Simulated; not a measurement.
# Scatterers in a linear Cu chain, part 2 of 5

Which defect blocks the current most, and in which spin?

DFT PBEsol, plane waves, PAW; relaxation of a chain's period (the session's first sound run).

So far. Step 2 (Relaxing the period): The cell's length comes to 2.255 Å with no moment.

### Step 3. The perfect wire

This step: DFT PBEsol, plane waves, PAW; channels and complex bands of a perfect chain.

At the relaxed period the Bloch states of the perfect chain are found at each energy: those that move forward count the open channels, and those that decay describe how a disturbance dies away inside the wire itself. An energy step of 0.035 eV is under the 0.039 eV that the program asks for its thermal average at 300 K.

File input.yaml:

```yaml
crystal:
  lattice:
    - [7.5, 0.0, 0.0]
    - [0.0, 7.5, 0.0]
    - [0.0, 0.0, 2.2552922333]
  atoms:
    - { symbol: Cu, position: [0.5, 0.5, 0.0] }
kpoints:
  mp_grid: { grid: [1, 1, 36] }
scf:
  occupations: { method: fermi_dirac, width: 0.05 }
hamiltonian:
  xc: pbesol
output:
  transmission:
    e_range: [-2, 2]
    de: 0.035
    kmesh: [1, 1]
    reduced_basis: true
    leads: [[0, 0]]
```

The run is started by

```bash
$ dft run input.yaml --threads 4 --pin off --max-ram 8192MiB --backend cpu --events-out ev --progress --plain --runs-dir out
```

Numbers of over 12 decimals in the logs are rounded to 6 here.

The program printed:

```text
[...]
Crystal: 1 atoms, lattice volume = 126.860 Å³
Basis set: ecut = 420 eV, 2479 PW (Γ)
Bands: 14, of which v1, the nominal top of the filled ones, is band 10 counted from 1 (9 counted from 0)
Symmetry: 16 space group operations
[...]
k-points: 19 of 36
[...]
SCF iter   1: F=—  HF=-6586.388951 eV  |F-HF|=—  |Δ(HF+E_count)|=         —  Δρ=3.75e-3  dr2=8.49e-3  ethr=1.77e-3  ⟨swp⟩=5.2  Hψ=1497  notcnv=0
[...]
SCF iter   7: F=-6586.390820 eV  HF=-6586.390820 eV  |F-HF|=2.94e-9  |Δ(HF+E_count)|=   3.00e-8  Δρ=1.40e-6  dr2=1.34e-9  ethr=5.26e-10  ⟨swp⟩=4.6  Hψ=800  notcnv=0
SCF 1 converged in 7 iterations: F = -6586.390820 eV  dr2 = 1.34e-9
[...]
transmission: 3 of 18 steps passed
transmission: 6 of 18 steps passed
[...]
transmission: 18 of 18 steps passed
SCF converged after 7 iterations
Free energy (F): -6586.390820 eV
[...]
Internal energy: -6586.376601 eV  (E = F + TS)
E sigma→0 (E₀):  -6586.383711 eV
Entropy (-TS):   -0.014220 eV (-14.220 meV/atom)
Fermi energy:    -3.290405 eV
[...]
--- Band table (eV; the first three rows and the last of 19) ---
  k-point 0: bands = [... 6 lower, -4.2230, -4.2205, -3.3652, -3.3652, -0.2037, -0.2037, 1.5849, 2.9176]
  k-point 1: bands = [... 6 lower, -4.2198, -4.2173, -3.3875, -3.3875, -0.1681, -0.1681, 1.6067, 2.9397]
  k-point 2: bands = [... 6 lower, -4.2104, -4.2080, -3.4518, -3.4518, -0.0637, -0.0637, 1.6722, 3.0061]
  k-point 18: bands = [... 6 lower, -3.8088, -3.8083, -3.4271, 0.8687, 3.9496, 6.9543, 6.9543, 8.6377]
--- Transmission ---
  basis      : 497 plane waves across, 3 finite elements along
  points     : 1, standing for a mesh of 1 x 1
  filling    : by the input's occupations and mesh, since the crystals that have channels conduct as metals do. If one of these is a semiconductor, that mesh has misplaced its level
  energies   : 115 from -2.000000 to 1.990000 eV about the Fermi level, 0.035000 eV apart; the leads are filled to 0.000000 eV, and channels, transmission and decay are at -0.005000 eV
  crystal 0  : Cu1, at the sites [0, 0], period 2.2553 Å: whole cells are its period
    offset         : up to 0.0000 Å between an atom of the period and one for which it stands
    filled         : 47.9 meV over the level at which it is neutral
    channels       : 1.000000e0 a spin
    conductance    : 1.5287e14 S/m² at 300 K; may be off by some 0.0 % by where its bands' edges are placed, 39.9 % from the distance to neutral
```

Elapsed: 7.1 s, on 4 threads of Intel Xeon Platinum 8375C at 2.90GHz (Ice Lake), shared host; peak memory 0.49 GiB; 23 s of CPU time.

In the SCF lines HF is the Harris–Foulkes energy and dr2 the Hartree energy of the density residual, in eV; the loop may stop once dr2 is under the threshold and the program's other checks hold. Hψ counts applications of the Hamiltonian.

This step gave:

- energy at zero smearing: -6586.3837 eV
- channels at the energy nearest the Fermi level, one spin: 1
- conductance of the lead as this run defines it: 1.110 G₀
- band gap: 0 eV

Table of open channels of the lead, one spin by energy, zero at the Fermi level:

energy (eV), open channels of the lead, one spin and a bar from the least value:
```
    -2.00       1.00 
    -1.90       1.00 
    -1.79       3.00 ############
    -1.69       3.00 ############
    -1.58       3.00 ############
    -1.48       3.00 ############
    -1.37       3.00 ############
    -1.23       3.00 ############
    -1.12       4.00 ##################
    -1.02       4.00 ##################
    -0.92       6.00 ##############################
    -0.81       6.00 ##############################
    -0.70       6.00 ##############################
    -0.60       6.00 ##############################
    -0.49       4.00 ##################
    -0.39       4.00 ##################
    -0.28       4.00 ##################
    -0.18       4.00 ##################
    -0.07       3.00 ############
    -0.01       1.00 
     0.07       1.00 
     0.17       1.00 
     0.28       1.00 
     0.38       1.00 
     0.48       1.00 
     0.59       1.00 
     0.69       1.00 
     0.80       1.00 
     0.91       1.00 
     1.01       1.00 
     1.11       1.00 
     1.22       1.00 
     1.36       1.00 
     1.47       1.00 
     1.57       1.00 
     1.68       1.00 
     1.78       1.00 
     1.89       1.00 
     1.99       1.00
```

The slowest values at each energy, most degenerate partners merged, listed up to 1.5 1/Å. The Im kz of the slowest decaying states by energy, zero at the Fermi level:

| energy (eV) | decay 1 (Å⁻¹) | decay 2 (Å⁻¹) | decay 3 (Å⁻¹) | decay 4 (Å⁻¹) |
| --- | --- | --- | --- | --- |
| -2.000 | 0.270 | 0.649 | 1.10 | 1.11 |
| -1.790 | 0.567 | 1.02 | 1.03 | 1.35 |
| -1.615 | 0.485 | 0.939 | 0.946 | 1.33 |
| -1.405 | 0.357 | 0.817 | 0.824 | 1.32 |
| -1.195 | 0.127 | 0.643 | 0.649 | 1.30 |
| -0.985 | 0.308 | 0.316 | 1.28 | 1.28 |
| -0.810 | 1.26 | 1.27 | 1.42 | - |
| -0.600 | 1.24 | 1.25 | 1.39 | - |
| -0.390 | 0.473 | 0.474 | 1.21 | 1.23 |
| -0.215 | 0.692 | 0.692 | 1.19 | 1.22 |
| -0.005 | 0.134 | 0.237 | 0.856 | 0.856 |
| 0.205 | 0.254 | 0.380 | 0.975 | 0.975 |
| 0.415 | 0.319 | 0.478 | 1.07 | 1.07 |
| 0.590 | 0.355 | 0.544 | 1.09 | 1.13 |
| 0.800 | 0.384 | 0.610 | 1.06 | 1.15 |
| 1.010 | 0.401 | 0.667 | 1.04 | 1.14 |
| 1.185 | 0.409 | 0.708 | 1.01 | 1.13 |
| 1.395 | 0.410 | 0.753 | 0.983 | 1.11 |
| 1.605 | 0.405 | 0.792 | 0.953 | 1.10 |
| 1.815 | 0.392 | 0.828 | 0.921 | 1.09 |

By hand: the program gives 1.5287 × 10^14 S/m² over the cell's cross-section of 56.25 Å² = 5.625 × 10^-19 m², so one cell conducts 8.599 × 10^-5 S. Divided by G0 = 2e²/h = 7.748 × 10^-5 S this is 1.11 G0, a resistance of 11.6 kΩ.

At the computed energy nearest the Fermi level there are 1 channel a spin, and the thermal average gives 1.11 G₀.

### Step 4. Relaxing the junction, 13 atoms, spin collinear

This step: DFT PBEsol, plane waves, PAW; relaxation of a junction in a chain, ends held.

System of this step: linear Cu chain, two Cu replaced by Cr, 2 periods apart. The cell holds 13 atoms: 11 Cu and 2 Cr. Its edges and angles: a = 7.500 Å, b = 7.500 Å, c = 29.571 Å, α = 90.0°, β = 90.0°, γ = 90.0°. Regions: held atoms, 8 atoms (8 Cu); free atoms, 5 atoms (3 Cu and 2 Cr). Vacuum lies along a and b. The structure's axis is c.

5 atoms at the defect are free to relax, while 8 stay where the perfect chain has them, so that the ends still repeat as a lead.

File input.yaml:

```yaml
crystal:
  lattice:
    - [7.5, 0.0, 0.0]
    - [0.0, 7.5, 0.0]
    - [0.0, 0.0, 29.5707990335]
  atoms:
    - { symbol: Cu, position: [0.5, 0.5, 0.0] }
    - { symbol: Cu, position: [0.5, 0.5, 0.076267545] }
    - { symbol: Cu, position: [0.5, 0.5, 0.152535089] }
    - { symbol: Cu, position: [0.5, 0.5, 0.228802634] }
    - { symbol: Cu, position: [0.5, 0.5, 0.305070178] }
    - { symbol: Cr, position: [0.5, 0.5, 0.383468203], spin: 5.0 }
    - { symbol: Cu, position: [0.5, 0.5, 0.461866228] }
    - { symbol: Cr, position: [0.5, 0.5, 0.540264252], spin: 5.0 }
    - { symbol: Cu, position: [0.5, 0.5, 0.618662277] }
    - { symbol: Cu, position: [0.5, 0.5, 0.694929822] }
    - { symbol: Cu, position: [0.5, 0.5, 0.771197366] }
    - { symbol: Cu, position: [0.5, 0.5, 0.847464911] }
    - { symbol: Cu, position: [0.5, 0.5, 0.923732455] }
magnetization:
  spin_polarized: true
kpoints:
  mp_grid: { grid: [1, 1, 3] }
scf:
  occupations: { method: fermi_dirac, width: 0.05 }
hamiltonian:
  xc: pbesol
relax:
  constraints: [{ sites: [0, 1, 2, 3, 9, 10, 11, 12] }]
  f_tol: 0.03
  max_steps: 40
```

The program printed:

```text
[...]
Crystal: 13 atoms, lattice volume = 1663.357 Å³
Basis set: ecut = 420 eV, 32563 PW (Γ), exchange–correlation on 108×108×400 points (8 copies of the dense FFT grid, shifted against one another)
Bands: 149, of which v1, the nominal top of the filled ones, is band 119 counted from 1 (118 counted from 0)
Symmetry: 16 space group operations
[...]
k-points: 2 of 3
[...]
Starting moments: Σ|m| = 10 μB on 2 of 13 sites
[...]
SCF iter   1: F=—  HF=-79144.119109 eV  |F-HF|=—  |Δ(HF+E_count)|=         —  Δρ=2.81e-2 (↑2.81e-2 ↓2.17e-2)  dr2=2.36e1  dr2_m=4.85e-1  M=8.723 μB ∫|m|=10.489 μB  β_m=0.30  ethr=3.10e-3  ⟨swp⟩=8.5  Hψ=2818  notcnv=0  defer=2
[...]
SCF iter  16: F=-79141.511942 eV  HF=-79141.511955 eV  |F-HF|=1.22e-5  |Δ(HF+E_count)|=   6.37e-6  Δρ=2.35e-5 (↑2.35e-5 ↓1.76e-5)  dr2=2.10e-5  dr2_m=2.12e-6  M=9.172 μB ∫|m|=10.545 μB  ethr=9.49e-9  ⟨swp⟩=2.5  Hψ=1800  notcnv=0
SCF 1 converged in 16 iterations: F = -79141.511942 eV  dr2 = 2.10e-5
[...]
relax step   1: F+E_penalty+E_count = -79141.51194231 eV  Δ(F+E_penalty+E_count) = +0.000e0 eV  max|allowed force component| = 2.119e-1 eV/Å  Δτ_max = 0.0000 Å  (16 SCF iters, dr2 threshold 2.25e-5 eV, accepted)
[...]
Starting moments: Σ|m| = 10 μB on 2 of 13 sites; this step starts from the density that it was given
[...]
SCF iter   9: F=-79141.519565 eV  HF=-79141.519566 eV  |F-HF|=5.98e-7  |Δ(HF+E_count)|=   3.00e-7  Δρ=4.24e-6 (↑4.24e-6 ↓3.76e-6)  dr2=8.26e-7  dr2_m=6.77e-8  M=9.171 μB ∫|m|=10.563 μB  ethr=1.18e-9  ⟨swp⟩=2.0  Hψ=1744  notcnv=0
SCF 2 converged in 9 iterations: F = -79141.519565 eV  dr2 = 8.26e-7
[...]
relax step   2: F+E_penalty+E_count = -79141.51956550 eV  Δ(F+E_penalty+E_count) = -7.623e-3 eV  max|allowed force component| = 1.279e-1 eV/Å  Δτ_max = 0.0135 Å  (9 SCF iters, dr2 threshold 2.81e-6 eV, accepted)
SCF iter   1: F=—  HF=-79141.522019 eV  |F-HF|=—  |Δ(HF+E_count)|=         —  Δρ=6.32e-4 (↑6.32e-4 ↓5.71e-4)  dr2=3.34e-3  dr2_m=4.61e-3  M=9.176 μB ∫|m|=10.587 μB  β_m=0.65  ethr=1.32e-5  ⟨swp⟩=3.8  Hψ=1127  notcnv=0  defer=83
[...]
SCF iter  10: F=-79141.522931 eV  HF=-79141.522932 eV  |F-HF|=5.56e-7  |Δ(HF+E_count)|=   3.99e-7  Δρ=4.05e-6 (↑4.05e-6 ↓2.90e-6)  dr2=8.39e-7  dr2_m=4.46e-8  M=9.170 μB ∫|m|=10.588 μB  ethr=4.31e-10  ⟨swp⟩=2.0  Hψ=1735  notcnv=0
SCF 3 converged in 10 iterations: F = -79141.522931 eV  dr2 = 8.39e-7
relax step   3: F+E_penalty+E_count = -79141.52293138 eV  Δ(F+E_penalty+E_count) = -3.366e-3 eV  max|allowed force component| = 4.417e-3 eV/Å  Δτ_max = 0.0179 Å  (10 SCF iters, dr2 threshold 1.02e-6 eV, accepted)
[...]
SCF iter   6: F=-79141.522932 eV  HF=-79141.522932 eV  |F-HF|=8.48e-8  |Δ(HF+E_count)|=   5.64e-8  Δρ=1.53e-6 (↑1.53e-6 ↓5.20e-7)  dr2=9.52e-8  dr2_m=6.25e-9  M=9.170 μB ∫|m|=10.588 μB  ethr=1.96e-11  ⟨swp⟩=1.0  Hψ=1479  notcnv=0
SCF 4 converged in 6 iterations: F = -79141.522932 eV  dr2 = 9.52e-8
relax step   4: F+E_penalty+E_count = -79141.52293215 eV  Δ(F+E_penalty+E_count) = -7.775e-7 eV  max|allowed force component| = 4.350e-3 eV/Å  Δτ_max = 0.0000 Å  (6 SCF iters, accepted)
SCF converged after 6 iterations
Magnetization: 9.1698 μB (123.0849 up, 113.9151 down)
Absolute magnetization: 10.6206 μB (∫|ρ↑−ρ↓|, with the PAW one-centre terms)
[...]
Per-site moments (μB) at R_I (Å): [(-0.057569, 0.930308), (-0.049111, 0.930308), (-0.072059, 0.930308), (-0.046261, 0.917395), (-0.027239, 0.917395), (3.635380, 0.957657), (-0.00904807, 0.967847), (3.635380, 0.957657), (-0.027239, 0.917395), (-0.046261, 0.917395), (-0.072059, 0.930308), (-0.049111, 0.930308), (-0.057569, 0.930308)]
Free energy (F): -79141.522932 eV
[...]
Internal energy: -79141.355961 eV  (E = F + TS)
E sigma→0 (E₀):  -79141.439447 eV
Entropy (-TS):   -0.166971 eV (-12.844 meV/atom)
Fermi energy:    -3.001231 eV
[...]
--- Forces (eV/Å), atoms counted from 1 ---
  atom   1  Cu     0.00000000     0.00000000     0.06107949
  atom   2  Cu     0.00000000     0.00000000    -0.06896299
  atom   3  Cu     0.00000000     0.00000000     0.04560443
  atom   4  Cu     0.00000000     0.00000000    -0.27294492
  atom   5  Cu     0.00000000     0.00000000     0.00435019
  atom   6  Cr     0.00000000     0.00000000     0.00022163
  atom   7  Cu     0.00000000     0.00000000     0.00000000
  atom   8  Cr     0.00000000     0.00000000    -0.00022163
  atom   9  Cu     0.00000000     0.00000000    -0.00435019
  atom  10  Cu     0.00000000     0.00000000     0.27294492
  atom  11  Cu     0.00000000     0.00000000    -0.04560443
  atom  12  Cu     0.00000000     0.00000000     0.06896299
  atom  13  Cu     0.00000000     0.00000000    -0.06107949
  max |Σ_I F_I| component: 1.39e-17 eV/Å
--- Relaxed structure (4 steps of the walk, 4 accepted, 0 SCFs on fresh bases) ---
  F+E_penalty+E_count = -79141.52293215 eV   max|allowed force component| = 4.350e-3 eV/Å
  atoms:
    - { symbol: Cu, position: [0.5, 0.5, 1.9230768526757613e-10] }
    - { symbol: Cu, position: [0.5, 0.5, 0.076268] }
    - { symbol: Cu, position: [0.5, 0.5, 0.152535] }
    - { symbol: Cu, position: [0.5, 0.5, 0.228803] }
    - { symbol: Cu, position: [0.5, 0.5, 0.304012] }
    - { symbol: Cr, position: [0.5, 0.5, 0.382521] }
    - { symbol: Cu, position: [0.5, 0.5, 0.461866] }
    - { symbol: Cr, position: [0.5, 0.5, 0.541211] }
    - { symbol: Cu, position: [0.5, 0.5, 0.619721] }
    - { symbol: Cu, position: [0.5, 0.5, 0.694930] }
    - { symbol: Cu, position: [0.5, 0.5, 0.771197] }
    - { symbol: Cu, position: [0.5, 0.5, 0.847465] }
    - { symbol: Cu, position: [0.5, 0.5, 0.923732] }
```

Elapsed: 66 s, on 4 threads; peak memory 3.9 GiB; 4 min of CPU time.

Step by step:

```
step  energy less that of the first step (eV)  largest force component (eV/Å)
   1                                   0.0000                          0.2119
   2                                  -0.0076                          0.1279
   3                                  -0.0110                          0.0044
   4                                  -0.0110                          0.0043
```

Forces are held to the 16 operations that the run works with; a distortion that breaks them can't arise in this run.

The atoms that moved most (Å):

| atom | dx | dy | dz | length |
| --- | --- | --- | --- | --- |
| Cu9 | 0.000 | 0.000 | 0.031 | 0.031 |
| Cu5 | 0.000 | 0.000 | -0.031 | 0.031 |
| Cr8 | 0.000 | 0.000 | 0.028 | 0.028 |
| Cr6 | 0.000 | 0.000 | -0.028 | 0.028 |

Numbers from this step:

```yaml
energy_at_zero_smearing: -79141.4394 eV
total_moment: 9.170 μB
absolute_moment: 10.62 μB
```

Site moment by atom:

```
atom  site moment (μB)
 Cu1             -0.06
 Cu2             -0.05
 Cu3             -0.07
 Cu4             -0.05
 Cu5             -0.03
 Cr6              3.64
 Cu7             -0.01
 Cr8              3.64
 Cu9             -0.03
Cu10             -0.05
Cu11             -0.07
Cu12             -0.05
Cu13             -0.06
```

The largest force component on a free atom ends at 0.004 eV/Å, under the limit of 0.03. The first Cr ends nearest to Cu at 2.32 Å and Cu at 2.35 Å; its sphere holds +3.64 μB.

[end of part 2 of 5]

[Logs are printed without paths, hosts, clocks, repeated set-up lines and the standing remarks that a program may print on its own settings, such as how far it seeks lower states.]

[Hosts, paths, dates, database ids (printed as entryN), source tags and the programs' standing remarks are cut or masked in the printed files.]
